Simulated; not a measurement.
# Ti2CS2 MXene bilayer (AB) in a perpendicular field, part 3 of 3

Wanted: the out-of-plane response of the Ti2CS2 MXene bilayer (AB). A positive field points along +c.

Plane-wave DFT, PBE-D3(BJ), built-in PAW.

So far. Step 7 (Atoms held, field -0.2 V/Å): The dipole is -0.156 e·Å. Step 8 (Single point, field 0.35 V/Å): The dipole is 0.272 e·Å.

**9. Response, atoms held**

This step: plane-wave DFT, PBE-D3(BJ), built-in PAW; response to a field along the normal, atoms held.

The dipoles give the slope, and the difference of two potentials shows where the field is screened.

Numbers from this step:

```
equivalent conductor thickness p/(ε₀AE) : 16.26 Å
distance between the outer atoms        : 14.28 Å
```

Dipole of the cell against applied field:

```tsv
applied field (V/Å)	dipole of the cell (e·Å)
-0.200	-0.156
-0.100	-0.0778
0.000	0
0.100	0.0778
0.200	0.156
0.350	0.272
```

Local field over the applied field, running mean. From the potentials at -0.1 and 0.1 V/Å; running mean over 2.5 Å. Table of local field over applied field by z:

```tsv
z (Å)	local field over applied field
4.5	0.999
5.0	0.997
5.5	0.992
6.0	0.975
6.5	0.929
7.0	0.829
7.5	0.672
8.0	0.493
8.5	0.310
9.0	0.154
9.5	0.0625
10.0	0.0282
10.5	0.0169
11.0	0.0176
11.5	0.0183
12.0	0.0122
12.5	0.00592
13.0	0.00227
13.5	0.00211
14.0	0.00194
14.5	8.4e-4
15.0	5.6e-4
15.5	5.3e-4
16.0	1.5e-4
16.5	2.8e-4
17.0	6.4e-4
17.5	5.1e-4
18.0	0.00138
18.5	0.00215
19.0	0.00196
19.5	0.00347
20.0	0.00860
20.5	0.0152
21.0	0.0190
21.5	0.0162
22.0	0.0204
22.5	0.0387
23.0	0.0945
23.5	0.217
24.0	0.391
24.5	0.574
25.0	0.747
25.5	0.881
26.0	0.955
26.5	0.984
27.0	0.995
27.5	0.998
28.0	1.000
```

Electrons, planar mean, per unit field. The induced electron density by z:

```tsv
z (Å)	induced electron density (e/Å³ per V/Å)
5	1.0e-5
6	1.1e-4
7	9.4e-4
8	0.00375
9	8.5e-4
10	-6.4e-4
11	1.2e-4
12	2.0e-4
13	-1.1e-4
14	-1.3e-5
15	-2.0e-5
16	-1.5e-5
17	6.8e-5
18	-4.0e-5
19	-5.1e-5
20	-1.7e-6
21	-2.1e-4
22	6.2e-4
23	-0.00107
24	-0.00343
25	-0.00158
26	-2.1e-4
27	-2.0e-5
28	-1.7e-6
```

By hand: between -0.1 and 0.1 V/Å the dipole changes by 0.1555 e·Å, a slope of 0.7777 e·Å²/V. A perfect conductor of thickness t has p = ε₀AEt, so t = 180.95 × 0.7777 / 8.656 = 16.26 Å (e/ε₀ = 180.95 V·Å, A in Å²).

The induced dipole is that of a conductor 16.26 Å thick.

**10. The same run with other settings: efield.ramp_width = 0.15**

This step: plane-wave DFT, PBE-D3(BJ), built-in PAW.

A run with a changed input: it repeats the earlier run at 0.1 V/Å with efield.ramp_width from 0.06 to 0.15.

input.yaml

```yaml
crystal:
  lattice:
    - [3.1614775018, 0.0, 0.0]
    - [-1.5807387509, 2.7379198301, 0.0]
    - [0.0, 0.0, 32.2766246499]
  atoms:
    - { symbol: S, position: [0.3333333333, 0.6666666667, 0.2788395657] }
    - { symbol: Ti, position: [0.6666666667, 0.3333333333, 0.3268762344] }
    - { symbol: C, position: [0.0, 0.0, 0.3642104561] }
    - { symbol: Ti, position: [0.3333333333, 0.6666666667, 0.4017430586] }
    - { symbol: S, position: [0.6666666667, 0.3333333333, 0.4493817612] }
    - { symbol: S, position: [0.6666666667, 0.3333333333, 0.5506182388] }
    - { symbol: Ti, position: [0.0, 0.0, 0.5982569414] }
    - { symbol: C, position: [0.3333333333, 0.6666666667, 0.6357895439] }
    - { symbol: Ti, position: [0.6666666667, 0.3333333333, 0.6731237656] }
    - { symbol: S, position: [0.0, 0.0, 0.7211604343] }
kpoints:
  mp_grid: { grid: [18, 18, 1] }
  band_path:
    path: [[0, 0, 0], [0.5, 0, 0], [0.33333333, 0.33333333, 0], [0, 0, 0]]
    npoints: 16
hamiltonian:
  xc: pbe
  dispersion: d3bj
scf:
  occupations: { method: fermi_dirac, width: 0.02585 }
  convergence: { dr2_threshold: 1.0e-10 }
efield:
  axis: 3
  dipole_correction: true
  ramp_position: 0.97
  ramp_width: 0.15
  amplitude: 0.1
output:
  write_potential: true
  write_density: true
  volumetric_format: npy
```

The run is started by

```sh
> dft run input.yaml --threads 4 --pin off --max-ram 6144MiB --backend cpu --events-out ev --progress --plain --runs-dir out
```

Numbers of over 12 decimals in the logs are rounded to 6 here.

Log:

```text
[...]
Crystal: 10 atoms, lattice volume = 279.382 Å³
Basis set: ecut = 420 eV, 5411 PW (Γ)
Bands: 50, of which v1, the nominal top of the filled ones, is band 40 counted from 1 (39 counted from 0)
Symmetry: 6 space group operations
k-points: 37 of 324 (time reversal used)
[...]
SCF iter   1: F=—  HF=-14130.307965 eV  |F-HF|=—  |Δ(HF+E_count)|=         —  Δρ=8.23e-2  dr2=3.59e1  ethr=3.10e-3  p=0.079 e·Å  D=5.12e-2 V/Å  ΔV_dip=-1.65 eV  dr2_dipole=1.84e-4  V_vac-E_F(+/−)=9.16/8.13 eV  ⟨swp⟩=7.4  Hψ=8233  notcnv=0
[...]
SCF iter  13: F=-14123.011835 eV  HF=-14123.011835 eV  |F-HF|=8.00e-11  |Δ(HF+E_count)|=  1.91e-10  Δρ=1.67e-7  dr2=8.62e-11  ethr=1.00e-12  p=0.078 e·Å  D=5.04e-2 V/Å  ΔV_dip=-1.63 eV  dr2_dipole=2.02e-13  V_vac-E_F(+/−)=6.77/5.72 eV  ⟨swp⟩=15.6  Hψ=7610  notcnv=0
SCF 1 converged in 13 iterations: F = -14123.011835 eV  dr2 = 8.62e-11
[...]
SCF converged after 13 iterations
Free energy (F): -14123.011835 eV
[...]
Internal energy: -14123.005334 eV  (E = F + TS)
E sigma→0 (E₀):  -14123.008585 eV
Entropy (-TS):   -0.006500 eV (-0.650 meV/atom)
Fermi energy:    2.363051 eV
Dipole field:    D = 0.050367 V/Å  (p = 0.077765 e·Å, saw-weighted, corrected)
Work function:   not extracted (applied field tilts the vacuum); planar V_es + V_field profile in the machine report
[...]
--- Band table (eV; the first three rows and the last of 37) ---
  k-point 0: bands = [... 36 lower, 3.2487, 3.2487, 3.2527, 3.2527, 3.3279, 3.5581, 3.5581, 3.6082, ... 6 higher]
  k-point 1: bands = [... 36 lower, 2.8144, 2.8524, 2.9534, 2.9703, 3.2778, 3.4512, 3.7886, 3.8102, ... 6 higher]
  k-point 2: bands = [... 36 lower, 2.1185, 2.2584, 2.5738, 2.5950, 3.1580, 3.2809, 3.9584, 3.9827, ... 6 higher]
  k-point 36: bands = [... 36 lower, 0.1502, 0.2408, 0.2647, 0.6530, 4.3213, 4.3271, 4.5058, 4.5541, ... 6 higher]
```

Elapsed: 32 s, on 4 threads of Arm Neoverse V2, shared host; peak memory 0.93 GiB; 2.1 min of CPU time.

This step gave:

| Item | Value |
| --- | --- |
| energy at zero smearing | -14123.0086 eV |
| dipole along the normal | 0.07777 e·Å |

The electronic bands at the labelled points (eV, zero at the Fermi level):

```tsv
point	band 37	band 38	band 39	band 40	band 41	band 42	band 43	band 44
Γ	0.89	0.89	0.89	0.89	0.96	1.20	1.20	1.25
halfway	-1.01	-0.65	-0.36	-0.33	0.11	0.23	1.87	1.88
M	-1.28	-1.20	-0.55	-0.40	-0.36	-0.34	2.09	2.10
halfway	-2.07	-1.86	-1.70	-1.38	0.81	0.90	2.47	2.49
K	-2.21	-2.12	-2.10	-1.71	1.96	1.96	2.14	2.19
halfway	-1.31	-1.16	-1.07	-0.89	1.04	1.17	1.17	1.28
Γ	0.89	0.89	0.89	0.89	0.96	1.20	1.20	1.25
```

```tsv
quantity	this run	earlier run	difference
dipole along the normal (e·Å)	0.07777	0.07777	-1.8e-6
```

The dipole moves by under 0.5 % or 5e-5 e·Å.

Of the bands kept, 6 cross the Fermi level on this path.

**11. A changed input**

Another changed input: it repeats the earlier run at 0.1 V/Å with efield.dipole_correction from true to false.

Changes to input.yaml since step 10:

```diff
@@ -29,5 +29,5 @@
   axis: 3
-  dipole_correction: true
+  dipole_correction: false
   ramp_position: 0.97
-  ramp_width: 0.15
+  ramp_width: 0.06
   amplitude: 0.1
```

Log:

```text
[...]
Crystal: 10 atoms, lattice volume = 279.382 Å³
Basis set: ecut = 420 eV, 5411 PW (Γ)
Bands: 50, of which v1, the nominal top of the filled ones, is band 40 counted from 1 (39 counted from 0)
Symmetry: 6 space group operations
k-points: 37 of 324 (time reversal used)
[...]
SCF iter   1: F=—  HF=-14123.336004 eV  |F-HF|=—  |Δ(HF+E_count)|=         —  Δρ=1.14e-2  dr2=2.23e1  ethr=1.77e-3  p=0.000 e·Å  V_vac-E_F(+/−)=7.68/4.71 eV  ⟨swp⟩=6.8  Hψ=8030  notcnv=0  defer=5
[...]
SCF iter  12: F=-14123.015781 eV  HF=-14123.015781 eV  |F-HF|=7.28e-12  |Δ(HF+E_count)|=  1.29e-10  Δρ=8.61e-8  dr2=2.30e-11  ethr=1.00e-12  p=0.157 e·Å  V_vac-E_F(+/−)=7.42/4.72 eV  ⟨swp⟩=12.1  Hψ=6055  notcnv=0
SCF 1 converged in 12 iterations: F = -14123.015781 eV  dr2 = 2.30e-11
[...]
SCF converged after 12 iterations
Free energy (F): -14123.015781 eV
[...]
Internal energy: -14123.009277 eV  (E = F + TS)
E sigma→0 (E₀):  -14123.012529 eV
Entropy (-TS):   -0.006505 eV (-0.650 meV/atom)
Fermi energy:    2.434409 eV
Dipole field:    D = 0.101492 V/Å  (p = 0.156699 e·Å, saw-weighted)
Work function:   not extracted (applied field tilts the vacuum); planar V_es + V_field profile in the machine report
[...]
--- Band table (eV; the first three rows and the last of 37) ---
  k-point 0: bands = [... 36 lower, 3.3184, 3.3184, 3.3259, 3.3259, 3.3991, 3.6289, 3.6289, 3.6802, ... 6 higher]
  k-point 1: bands = [... 36 lower, 2.8854, 2.9244, 3.0239, 3.0427, 3.3491, 3.5228, 3.8594, 3.8813, ... 6 higher]
  k-point 2: bands = [... 36 lower, 2.1901, 2.3301, 2.6443, 2.6673, 3.2292, 3.3525, 4.0291, 4.0549, ... 6 higher]
  k-point 36: bands = [... 36 lower, 0.2236, 0.3000, 0.3483, 0.7245, 4.3898, 4.4015, 4.5771, 4.6233, ... 6 higher]
```

The job ended after 25 s (4 threads; peak memory 0.93 GiB; 98 s of CPU time).

```tsv
quantity	this run	earlier run	difference
dipole along the normal (e·Å)	0.1567	0.07777	0.079
```

With the dipole correction off, the periodic images add a field of their own to the typed one.

It moves by +0.0789 e·Å.

These numbers are not those of the isolated slab.

**12. Summary of results**

| Quantity | Value |
| --- | --- |
| gap without field | none |
| work function, upper face | 6.13 eV |
| equivalent conductor thickness, atoms held | 16.3 Å |

What this shows: The induced dipole equals that of a perfect conductor 16.26 Å thick, while the outer atoms lie 14.28 Å apart. There is no gap over 0.03 eV, with or without the field. The main runs have no spin polarisation; a magnetic state could lie lower and would change these results. The MXene's terminations sit over the metal atoms of its far layer; the site over carbon or nitrogen, which some compounds prefer, was not run.

[Logs are printed without paths, hosts, clocks, repeated set-up lines and the standing remarks that a program may print on its own settings, such as how far it seeks lower states.]

[Hosts, paths, dates, database ids (printed as entryN), source tags and the programs' standing remarks are cut or masked in the printed files.]

[Maps of the electrostatic potential energy from the program leave out the sawtooth potential of an applied field or a dipole correction, so their vacuum need not be flat; planar profiles and work functions include it.]
